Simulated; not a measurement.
# Dielectric response of MgO (110) films, part 3 of 6

Wanted: ε of rocksalt MgO (110) by finite fields on slabs, and the band edges against the vacuum where run.

Plane-wave DFT, PBE, built-in PAW (the session's first sound run).

So far, gap on the k-mesh (eV): step 2 (relaxation, 10 atoms, units 5) 1.88; step 3 (the relaxed film, single point, 10 atoms, units 5) 1.88; step 4 (atoms held, 10 atoms, units 5, field 0.05 V/Å) 1.83; step 5 (single point, 10 atoms, units 5, field -0.05 V/Å) 1.83; step 7 (field on, atoms free, 10 atoms, field 0.05 V/Å) 1.87.

### 8. Field on, atoms free, 10 atoms, field -0.05 V/Å

The opposite sign, again from the field-free geometry; the difference of the two cancels what relaxes without a field.

The input, input.yaml:

```yaml
crystal:
  lattice:
    - [2.97691955, 0.0, 0.0]
    - [0.0, 4.21, 0.0]
    - [0.0, 0.0, 23.9538390976]
  atoms:
    - { symbol: Mg, position: [0.5, 0.5, 0.379123233] }
    - { symbol: O, position: [0.5, 0.0, 0.3756539323] }
    - { symbol: Mg, position: [0.0, 0.0, 0.4343001501] }
    - { symbol: O, position: [0.0, 0.5, 0.4362804128] }
    - { symbol: Mg, position: [0.5, 0.5, 0.5000000008] }
    - { symbol: O, position: [0.5, 0.0, 0.4999999998] }
    - { symbol: Mg, position: [0.0, 0.0, 0.5656998509] }
    - { symbol: O, position: [0.0, 0.5, 0.5637195849] }
    - { symbol: Mg, position: [0.5, 0.5, 0.6208767726] }
    - { symbol: O, position: [0.5, 0.0, 0.6243460629] }
kpoints:
  mp_grid: { grid: [10, 6, 1] }
hamiltonian:
  xc: pbe
scf:
  occupations: { method: fixed }
  convergence: { dr2_threshold: 1.0e-10 }
efield:
  axis: 3
  dipole_correction: true
  ramp_position: 0.97
  ramp_width: 0.06
  amplitude: -0.05
relax:
  f_tol: 0.0006
  max_steps: 70
output:
  write_potential: true
  write_density: true
  volumetric_format: npy
```

Launch:

```bash
$ dft run input.yaml --threads 4 --pin off --max-ram 8192MiB --backend cpu --events-out ev --progress --plain --runs-dir out
```

Numbers of over 12 decimals in the logs are rounded to 6 here.

The log of the run:

```text
[...]
Crystal: 10 atoms, lattice volume = 300.209 Å³
Basis set: ecut = 420 eV, 5799 PW (Γ), exchange–correlation on 40×60×324 points (8 copies of the dense FFT grid, shifted against one another)
Bands: 50, of which v1, the nominal top of the filled ones, is band 40 counted from 1 (39 counted from 0)
Symmetry: 4 space group operations
k-points: 24 of 60
[...]
- { symbol: O, position: [0.5, 0.0, 0.375713] }
    - { symbol: Mg, position: [0.0, 0.0, 0.434277] }
    - { symbol: O, position: [0.0, 0.5, 0.436291] }
    - { symbol: Mg, position: [0.5, 0.5, 0.499944] }
    - { symbol: O, position: [0.5, 0.0, 0.500062] }
    - { symbol: Mg, position: [0.0, 0.0, 0.565685] }
    - { symbol: O, position: [0.0, 0.5, 0.563728] }
    - { symbol: Mg, position: [0.5, 0.5, 0.620815] }
    - { symbol: O, position: [0.5, 0.0, 0.624417] }
[key lines of the parts left out:]
SCF converged after 4 iterations
Free energy (F): -12467.262736 eV
Fermi energy:    -0.291912 eV
Dipole field:    D = -0.016948 V/Å  (p = -0.028118 e·Å, saw-weighted, corrected)
```

Elapsed: 41 s, on 4 threads of Arm Neoverse V1, shared host; peak memory 0.7 GiB.

No atom moved by 0.005 Å in the relaxation.

The relaxation took 5 steps and lowered the energy by 1.4e-4 eV; the largest force on the free atoms ends at 3.8e-4 eV/Å.

The dipole is -0.0281 e·Å, and the gap on the mesh 1.868 eV.

### 9. Response with the atoms relaxed, 10 atoms, units 5

This step: plane-wave DFT, PBE, built-in PAW; response to a field along the normal, atoms relaxed.

The two relaxed runs give the static response.

This step gave:

```
equivalent conductor thickness p/(ε₀AE) : 8.120 Å
```

Local field over the applied field, running mean. From the potentials at -0.05 and 0.05 V/Å; running mean over 1.488 Å, taken twice. Local field over applied field against z:

```
z (Å)  local field over applied field
  4.5                           0.998
  5.0                           0.996
  5.5                           0.989
  6.0                           0.971
  6.5                           0.929
  7.0                           0.824
  7.5                           0.653
  8.0                           0.405
  8.5                           0.166
  9.0                        -0.00432
  9.5                         -0.0250
 10.0                          0.0612
 10.5                           0.144
 11.0                           0.141
 11.5                          0.0727
 12.0                          0.0363
 12.5                          0.0781
 13.0                           0.145
 13.5                           0.134
 14.0                          0.0528
 14.5                         -0.0298
 15.0                          0.0112
 15.5                           0.184
 16.0                           0.430
 16.5                           0.671
 17.0                           0.837
 17.5                           0.934
 18.0                           0.973
 18.5                           0.990
 19.0                           0.996
 19.5                           0.999
```

The induced dipole is that of a conductor 8.12 Å thick.

### 10. Relaxation, 16 atoms, units 8

This step: plane-wave DFT, PBE, built-in PAW.

System of this step: MgO (110), 8 units. The cell holds 16 atoms: 8 Mg and 8 O. Its edges and angles: a = 2.977 Å, b = 4.210 Å, c = 28.419 Å, α = 90.0°, β = 90.0°, γ = 90.0°. It derives from MgO (rocksalt MgO). Vacuum lies along c.

The next thickness, treated alike, so that differences show the interior and the faces cancel.

The input, input.yaml:

```yaml
crystal:
  lattice:
    - [2.97691955, 0.0, 0.0]
    - [0.0, 4.21, 0.0]
    - [0.0, 0.0, 28.4192184208]
  atoms:
    - { symbol: Mg, position: [0.5, 0.5, 0.3166871047] }
    - { symbol: O, position: [0.5, 0.0, 0.3166871047] }
    - { symbol: Mg, position: [0.0, 0.0, 0.3690622177] }
    - { symbol: O, position: [0.0, 0.5, 0.3690622177] }
    - { symbol: Mg, position: [0.5, 0.5, 0.4214373306] }
    - { symbol: O, position: [0.5, 0.0, 0.4214373306] }
    - { symbol: Mg, position: [0.0, 0.0, 0.4738124435] }
    - { symbol: O, position: [0.0, 0.5, 0.4738124435] }
    - { symbol: Mg, position: [0.5, 0.5, 0.5261875565] }
    - { symbol: O, position: [0.5, 0.0, 0.5261875565] }
    - { symbol: Mg, position: [0.0, 0.0, 0.5785626694] }
    - { symbol: O, position: [0.0, 0.5, 0.5785626694] }
    - { symbol: Mg, position: [0.5, 0.5, 0.6309377823] }
    - { symbol: O, position: [0.5, 0.0, 0.6309377823] }
    - { symbol: Mg, position: [0.0, 0.0, 0.6833128953] }
    - { symbol: O, position: [0.0, 0.5, 0.6833128953] }
kpoints:
  mp_grid: { grid: [10, 6, 1] }
hamiltonian:
  xc: pbe
scf:
  occupations: { method: fixed }
  convergence: { dr2_threshold: 1.0e-09 }
efield:
  axis: 3
  dipole_correction: true
  ramp_position: 0.97
  ramp_width: 0.06
relax:
  f_tol: 0.003
  max_steps: 100
output:
  write_potential: true
  write_density: true
  volumetric_format: npy
```

The log of the run:

```text
[...]
Crystal: 16 atoms, lattice volume = 356.173 Å³
Basis set: ecut = 420 eV, 6905 PW (Γ), exchange–correlation on 40×60×384 points (8 copies of the dense FFT grid, shifted against one another)
Bands: 80, of which v1, the nominal top of the filled ones, is band 64 counted from 1 (63 counted from 0)
Symmetry: 4 space group operations
k-points: 24 of 60
[...]
- { symbol: Mg, position: [0.5, 0.5, 0.527113] }
    - { symbol: O, position: [0.5, 0.0, 0.526647] }
    - { symbol: Mg, position: [0.0, 0.0, 0.578747] }
    - { symbol: O, position: [0.0, 0.5, 0.579499] }
    - { symbol: Mg, position: [0.5, 0.5, 0.635536] }
    - { symbol: O, position: [0.5, 0.0, 0.633482] }
    - { symbol: Mg, position: [0.0, 0.0, 0.681406] }
    - { symbol: O, position: [0.0, 0.5, 0.684545] }
[key lines of the parts left out:]
SCF converged after 6 iterations
Free energy (F): -19949.694822 eV
Fermi energy:    1.147591 eV
Dipole field:    D = 0.000000 V/Å  (p = 0.000000 e·Å, saw-weighted, corrected)
Work function:   Φ+ = 4.6061 eV   Φ− = 4.6061 eV
```

Run time: 95 s. Hardware: 4 threads; peak memory 1.1 GiB; 6.3 min of CPU time.

The steps of the relaxation:

```
step  energy less that of the first step (eV)  largest force component (eV/Å)
   1                                   0.0000                          0.9918
   2                                  -0.1310                          0.6152
   3                                  -0.2177                          0.1290
   4                                  -0.2225                          0.0394
   5                                  -0.2227                          0.0065
   6                                  -0.2227                          0.0004
```

Forces are held to the 4 operations that the run works with; a distortion that breaks them can't arise in this run.

The atoms that moved most (Å):

```
atom     dx     dy      dz  length
Mg13  0.000  0.000   0.131   0.131
 Mg3  0.000  0.000  -0.131   0.131
  O4  0.000  0.000  -0.072   0.072
 O14  0.000  0.000   0.072   0.072
 Mg1  0.000  0.000   0.054   0.054
Mg15  0.000  0.000  -0.054   0.054
 O16  0.000  0.000   0.035   0.035
  O2  0.000  0.000  -0.035   0.035
```

The relaxation took 6 steps and lowered the energy by 0.22 eV; the largest force on the free atoms ends at 3.9e-4 eV/Å.

The gap is 2.09 eV, with the valence edge 4.61 eV and the conduction edge 2.52 eV under the upper vacuum level.

### 11. Single point on the relaxed film, 16 atoms, units 8

The next thickness, treated alike, so that differences show the interior and the faces cancel.

The input, input.yaml:

```yaml
crystal:
  lattice:
    - [2.97691955, 0.0, 0.0]
    - [0.0, 4.21, 0.0]
    - [0.0, 0.0, 28.4192184208]
  atoms:
    - { symbol: Mg, position: [0.5, 0.5, 0.3185943506] }
    - { symbol: O, position: [0.5, 0.0, 0.3154552557] }
    - { symbol: Mg, position: [0.0, 0.0, 0.3644638366] }
    - { symbol: O, position: [0.0, 0.5, 0.3665182721] }
    - { symbol: Mg, position: [0.5, 0.5, 0.4212525282] }
    - { symbol: O, position: [0.5, 0.0, 0.4205006803] }
    - { symbol: Mg, position: [0.0, 0.0, 0.4728869787] }
    - { symbol: O, position: [0.0, 0.5, 0.4733526871] }
    - { symbol: Mg, position: [0.5, 0.5, 0.5271130221] }
    - { symbol: O, position: [0.5, 0.0, 0.5266473124] }
    - { symbol: Mg, position: [0.0, 0.0, 0.5787474726] }
    - { symbol: O, position: [0.0, 0.5, 0.5794993185] }
    - { symbol: Mg, position: [0.5, 0.5, 0.635536164] }
    - { symbol: O, position: [0.5, 0.0, 0.6334817268] }
    - { symbol: Mg, position: [0.0, 0.0, 0.6814056498] }
    - { symbol: O, position: [0.0, 0.5, 0.6845447444] }
kpoints:
  mp_grid: { grid: [10, 6, 1] }
hamiltonian:
  xc: pbe
scf:
  occupations: { method: fixed }
  convergence: { dr2_threshold: 1.0e-09 }
efield:
  axis: 3
  dipole_correction: true
  ramp_position: 0.97
  ramp_width: 0.06
output:
  eigenvalues: true
  write_potential: true
  write_density: true
  volumetric_format: npy
  elf: true
```

The log of the run:

```text
[...]
Crystal: 16 atoms, lattice volume = 356.173 Å³
Basis set: ecut = 420 eV, 6905 PW (Γ)
Bands: 80, of which v1, the nominal top of the filled ones, is band 64 counted from 1 (63 counted from 0)
Symmetry: 4 space group operations
k-points: 24 of 60
[...]
k-point 0: bands = [... 60 lower, 0.1548, 0.2353, 1.1475, 1.1476, 3.2332, 3.3477, 5.4413, 5.7966, ... 12 higher]
  k-point 1: bands = [... 60 lower, 0.1066, 0.1496, 1.1243, 1.1244, 3.5949, 3.6389, 5.7807, 6.0757, ... 12 higher]
  k-point 2: bands = [... 60 lower, 0.0929, 0.1154, 1.0793, 1.0793, 4.1910, 4.1980, 6.5573, 6.7761, ... 12 higher]
  k-point 23: bands = [... 60 lower, -0.3134, -0.3134, 0.2903, 0.2903, 6.2348, 6.2348, 8.2855, 8.2855, ... 12 higher]
[key lines of the parts left out:]
SCF converged after 10 iterations
Free energy (F): -19949.695640 eV
Fermi energy:    1.147568 eV
Dipole field:    D = -0.000000 V/Å  (p = -0.000001 e·Å, saw-weighted, corrected)
Work function:   Φ+ = 4.6062 eV   Φ− = 4.6061 eV
```

Run time: 28 s. Hardware: 4 threads; peak memory 1.2 GiB.

The gap is 2.09 eV, with the valence edge 4.61 eV and the conduction edge 2.52 eV under the upper vacuum level.

### 12. Single point, 16 atoms, units 8, field 0.05 V/Å

input.yaml, as its differences from that of step 11:

```diff
@@ -28,3 +28,3 @@
   occupations: { method: fixed }
-  convergence: { dr2_threshold: 1.0e-09 }
+  convergence: { dr2_threshold: 1.0e-10 }
 efield:
@@ -34,4 +34,4 @@
   ramp_width: 0.06
+  amplitude: 0.05
 output:
-  eigenvalues: true
   write_potential: true
@@ -39,2 +39 @@
   volumetric_format: npy
-  elf: true
```

The log of the run:

```text
[...]
Crystal: 16 atoms, lattice volume = 356.173 Å³
Basis set: ecut = 420 eV, 6905 PW (Γ)
Bands: 80, of which v1, the nominal top of the filled ones, is band 64 counted from 1 (63 counted from 0)
Symmetry: 4 space group operations
k-points: 24 of 60
[...]
k-point 0: bands = [... 60 lower, 0.1652, 0.2394, 1.0705, 1.2243, 3.1793, 3.4003, 5.3685, 5.6917, ... 12 higher]
  k-point 1: bands = [... 60 lower, 0.1239, 0.1551, 1.0471, 1.2014, 3.5145, 3.7181, 5.6727, 6.0137, ... 12 higher]
  k-point 2: bands = [... 60 lower, 0.0356, 0.1738, 1.0017, 1.1567, 4.0893, 4.2988, 6.4063, 6.9013, ... 12 higher]
  k-point 23: bands = [... 60 lower, -0.3432, -0.2546, 0.2193, 0.3615, 6.1504, 6.3187, 8.1780, 8.3924, ... 12 higher]
[key lines of the parts left out:]
SCF converged after 14 iterations
Free energy (F): -19949.696473 eV
Fermi energy:    1.224329 eV
Dipole field:    D = 0.016939 V/Å  (p = 0.033342 e·Å, saw-weighted, corrected)
```

Run time: 33 s. Hardware: 4 threads; peak memory 1.2 GiB.

The dipole is 0.0333 e·Å, and the gap on the mesh 1.955 eV.

### 13. Atoms held, 16 atoms, units 8, field -0.05 V/Å

input.yaml, as its differences from that of step 12:

```diff
@@ -34,3 +34,3 @@
   ramp_width: 0.06
-  amplitude: 0.05
+  amplitude: -0.05
 output:
```

The log of the run:

```text
[...]
Crystal: 16 atoms, lattice volume = 356.173 Å³
Basis set: ecut = 420 eV, 6905 PW (Γ)
Bands: 80, of which v1, the nominal top of the filled ones, is band 64 counted from 1 (63 counted from 0)
Symmetry: 4 space group operations
k-points: 24 of 60
[...]
k-point 0: bands = [... 60 lower, 0.1652, 0.2394, 1.0705, 1.2243, 3.1793, 3.4003, 5.3685, 5.6917, ... 12 higher]
  k-point 1: bands = [... 60 lower, 0.1239, 0.1551, 1.0471, 1.2014, 3.5145, 3.7181, 5.6727, 6.0137, ... 12 higher]
  k-point 2: bands = [... 60 lower, 0.0356, 0.1738, 1.0017, 1.1567, 4.0893, 4.2988, 6.4063, 6.9013, ... 12 higher]
  k-point 23: bands = [... 60 lower, -0.3432, -0.2546, 0.2193, 0.3615, 6.1504, 6.3187, 8.1780, 8.3924, ... 12 higher]
[key lines of the parts left out:]
SCF converged after 14 iterations
Free energy (F): -19949.696473 eV
Fermi energy:    1.224330 eV
Dipole field:    D = -0.016939 V/Å  (p = -0.033342 e·Å, saw-weighted, corrected)
```

Run time: 32 s. Hardware: 4 threads; peak memory 1.2 GiB.

The dipole is -0.0333 e·Å, and the gap on the mesh 1.955 eV.

### 14. Response with the atoms held, 16 atoms, units 8

This step: plane-wave DFT, PBE, built-in PAW; response to a field along the normal, atoms held.

Local field over the applied field, running mean. From the potentials at -0.05 and 0.05 V/Å; running mean over 1.488 Å, taken twice. Local field over applied field against z:

```
z (Å)  local field over applied field
  4.0                           0.999
  4.5                           0.998
  5.0                           0.995
  5.5                           0.986
  6.0                           0.965
  6.5                           0.919
  7.0                           0.825
  7.5                           0.679
  8.0                           0.501
  8.5                           0.340
  9.0                           0.243
  9.5                           0.218
 10.0                           0.246
 10.5                           0.282
 11.0                           0.304
 11.5                           0.306
 12.0                           0.301
 12.5                           0.297
 13.0                           0.299
 13.5                           0.304
 14.0                           0.308
 14.5                           0.308
 15.0                           0.304
 15.5                           0.298
 16.0                           0.297
 16.5                           0.302
 17.0                           0.307
 17.5                           0.302
 18.0                           0.277
 18.5                           0.240
 19.0                           0.218
 19.5                           0.253
 20.0                           0.362
 20.5                           0.530
 21.0                           0.706
 21.5                           0.844
 22.0                           0.928
 22.5                           0.970
 23.0                           0.988
 23.5                           0.996
 24.0                           0.998
```

The induced dipole is that of a conductor 9.63 Å thick.

(Part 3 of 6 ends here.)

[Logs are printed without paths, hosts, clocks, repeated set-up lines and the standing remarks that a program may print on its own settings, such as how far it seeks lower states.]

[Hosts, paths, dates, database ids (printed as entryN), source tags and the programs' standing remarks are cut or masked in the printed files.]

[Maps of the electrostatic potential energy from the program leave out the sawtooth potential of an applied field or a dipole correction, so their vacuum need not be flat; planar profiles and work functions include it.]
